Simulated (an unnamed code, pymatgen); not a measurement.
# RhCl4: calculated diffraction lines

```cif
data_sample
_cell_length_a 7.97493
_cell_length_b 8.83527
_cell_length_c 3.39944
_cell_angle_alpha 90.0000
_cell_angle_beta 90.0000
_cell_angle_gamma 90.0000
_space_group_name_H-M_alt 'Cmmm'
_space_group_IT_number 65
loop_
_space_group_symop_operation_xyz
  'x,y,z'
  '-x,-y,-z'
  '-x,-y,z'
  'x,y,-z'
  'x,-y,-z'
  '-x,y,z'
  '-x,y,-z'
  'x,-y,z'
  'x+1/2,y+1/2,z'
  '-x+1/2,-y+1/2,-z'
  '-x+1/2,-y+1/2,z'
  'x+1/2,y+1/2,-z'
  'x+1/2,-y+1/2,-z'
  '-x+1/2,y+1/2,z'
  '-x+1/2,y+1/2,-z'
  'x+1/2,-y+1/2,z'
loop_
_atom_site_label
_atom_site_type_symbol
_atom_site_fract_x
_atom_site_fract_y
_atom_site_fract_z
_atom_site_occupancy
  Rh1 Rh 0.000000 0.000000 0.000000 1
  Cl1 Cl 0.71470 0.000000 0.000000 1
  Cl2 Cl 0.500000 0.31669 0.500000 1
```

A made-up structure: cell and coordinates come from a r2SCAN relaxation of a made-up starting structure.

Give the powder pattern for Cu Kα (mean) X-rays, λ = 1.54184 Å, 2θ from 0° to 55° (lines of intensity 1 or more; isotropic B of 1.01 Å² (Rh) and 1.83 Å² (Cl)).

```tsv
2θ (°)	d (Å)	I	hkl
14.965	5.9200	100.0	110
20.100	4.4176	29.6	020
22.295	3.9875	17.1	200
26.215	3.3994	9.8	001
30.319	2.9480	8.9	111
33.255	2.6941	45.1	021
35.257	2.5456	24.0	310
40.405	2.2323	8.3	221
40.855	2.2088	6.8	040
42.148	2.1440	21.3	131
44.462	2.0376	10.9	311
45.495	1.9937	7.8	400
45.992	1.9733	2.4	330
49.193	1.8522	8.4	041
50.204	1.8172	2.8	420
53.084	1.7252	4.5	150
53.265	1.7198	1.5	401
53.708	1.7066	16.7	331
53.944	1.6997	5.2	002
54.637	1.6798	1.3	241
```

The strongest lines are 110 at 14.96°, 021 at 33.26° and 020 at 20.10°. Calculated with pymatgen: kinematic powder X-ray diffraction, neutral independent atoms without anomalous dispersion, Lorentz-polarisation factor of an unpolarised beam without monochromator.

Intensity goes as |F|² × multiplicity × Lorentz-polarisation factor, with F = Σ f exp(−B s²) × Σ exp 2πi(hx + ky + lz) over the elements, s = sin θ/λ (f in electrons):

| hkl | s (Å⁻¹) | Rh: f·T × phase sum | Cl: f·T × phase sum | abs F | m | LP | I |
| --- | --- | --- | --- | --- | --- | --- | --- |
| 110 | 0.084 | 42.25 × (2.00) | 15.49 × (0.75) | 96.1 | 4 | 115.0 | 100.0 |
| 021 | 0.186 | 35.38 × (2.00) | 11.67 × (6.68) | 148.7 | 4 | 21.7 | 45.1 |
| 330 | 0.253 | 31.03 × (2.00) | 9.38 × (-1.34) | 49.5 | 4 | 10.6 | 2.4 |

For 110, |F| is 46 % of what all atoms in phase would give; for 330 it is 36 %.

Predict the lines for neutrons of λ = 1.225 Å, 0° to 55° (lines of intensity 1 or more), with no thermal factor.

| 2θ (°) | d (Å) | I | hkl |
| --- | --- | --- | --- |
| 11.877 | 5.9200 | 29.5 | 110 |
| 15.939 | 4.4176 | 13.8 | 020 |
| 17.672 | 3.9875 | 4.5 | 200 |
| 20.760 | 3.3994 | 1.9 | 001 |
| 23.885 | 2.9600 | 49.3 | 220 |
| 23.983 | 2.9480 | 6.2 | 111 |
| 25.618 | 2.7627 | 20.1 | 130 |
| 26.282 | 2.6941 | 100.0 | 021 |
| 27.392 | 2.5869 | 60.3 | 201 |
| 27.845 | 2.5456 | 40.7 | 310 |
| 32.198 | 2.2088 | 12.6 | 040 |
| 33.199 | 2.1440 | 35.5 | 131 |
| 34.987 | 2.0376 | 8.0 | 311 |
| 35.783 | 1.9937 | 27.0 | 400 |
| 36.963 | 1.9322 | 6.7 | 240 |
| 38.622 | 1.8522 | 24.9 | 041 |
| 41.590 | 1.7252 | 9.9 | 150 |
| 42.065 | 1.7066 | 75.4 | 331 |
| 42.244 | 1.6997 | 28.3 | 002 |
| 42.769 | 1.6798 | 5.0 | 241 |
| 44.038 | 1.6337 | 4.8 | 112 |
| 44.938 | 1.6026 | 49.4 | 421 |
| 45.425 | 1.5864 | 3.8 | 022 |
| 46.124 | 1.5636 | 1.5 | 202 |
| 46.923 | 1.5384 | 10.8 | 151 |
| 48.894 | 1.4800 | 5.7 | 440 |
| 49.107 | 1.4740 | 26.3 | 222 |
| 49.158 | 1.4725 | 18.4 | 060 |
| 49.192 | 1.4716 | 26.2 | 350 |
| 50.060 | 1.4477 | 11.9 | 132 |
| 50.911 | 1.4250 | 15.3 | 511 |
| 51.354 | 1.4136 | 27.0 | 312 |
| 51.789 | 1.4025 | 17.8 | 530 |
| 53.664 | 1.3570 | 15.4 | 441 |
| 53.910 | 1.3512 | 1.7 | 061 |
| 54.091 | 1.3471 | 10.1 | 042 |
| 54.880 | 1.3292 | 3.9 | 600 |

The strongest lines are 021 at 26.28°, 331 at 42.06° and 201 at 27.39°. Calculated with pymatgen: kinematic powder neutron diffraction, constant wavelength, bound coherent scattering lengths of natural elements, Lorentz factor 1/(sin² θ cos θ), nuclear scattering alone.

Intensity goes as |F|² × multiplicity × Lorentz factor, with F = Σ b exp(−B s²) × Σ exp 2πi(hx + ky + lz) over the elements, s = sin θ/λ (b in fm):

| hkl | s (Å⁻¹) | Rh: b·T × phase sum | Cl: b·T × phase sum | abs F | m | L | I |
| --- | --- | --- | --- | --- | --- | --- | --- |
| 021 | 0.186 | 5.88 × (2.00) | 9.58 × (6.68) | 75.7 | 4 | 19.9 | 100.0 |
| 001 | 0.147 | 5.88 × (2.00) | 9.58 × (0.00) | 11.8 | 2 | 31.3 | 1.9 |
| 220 | 0.169 | 5.88 × (2.00) | 9.58 × (-6.29) | 48.5 | 4 | 23.9 | 49.3 |

For 021, |F| is 86 % of what all atoms in phase would give; for 001 it is 13 %.

Scattering powers: Rh Z = 45, b = 5.88 fm and Cl Z = 17, b = 9.577 fm.

Wall times of the underlying runs (RhCl4), all on 4 threads of Arm Neoverse V2, shared host:

| program | run | level | atoms | k-mesh | cutoff | wall time |
| --- | --- | --- | --- | --- | --- | --- |
| pymatgen | X-ray powder pattern | – | – | – | – | 1 s |
| pymatgen | neutron powder pattern | – | – | – | – | 1 s |
| unnamed code | cell relaxation | r2SCAN | 5 | 5×5×8 | 500 eV | 40 s |

[Logs are printed without paths, hosts, clocks, repeated set-up lines and the standing remarks that a program may print on its own settings, such as how far it seeks lower states.]

[A formula made up here can match a known compound.]
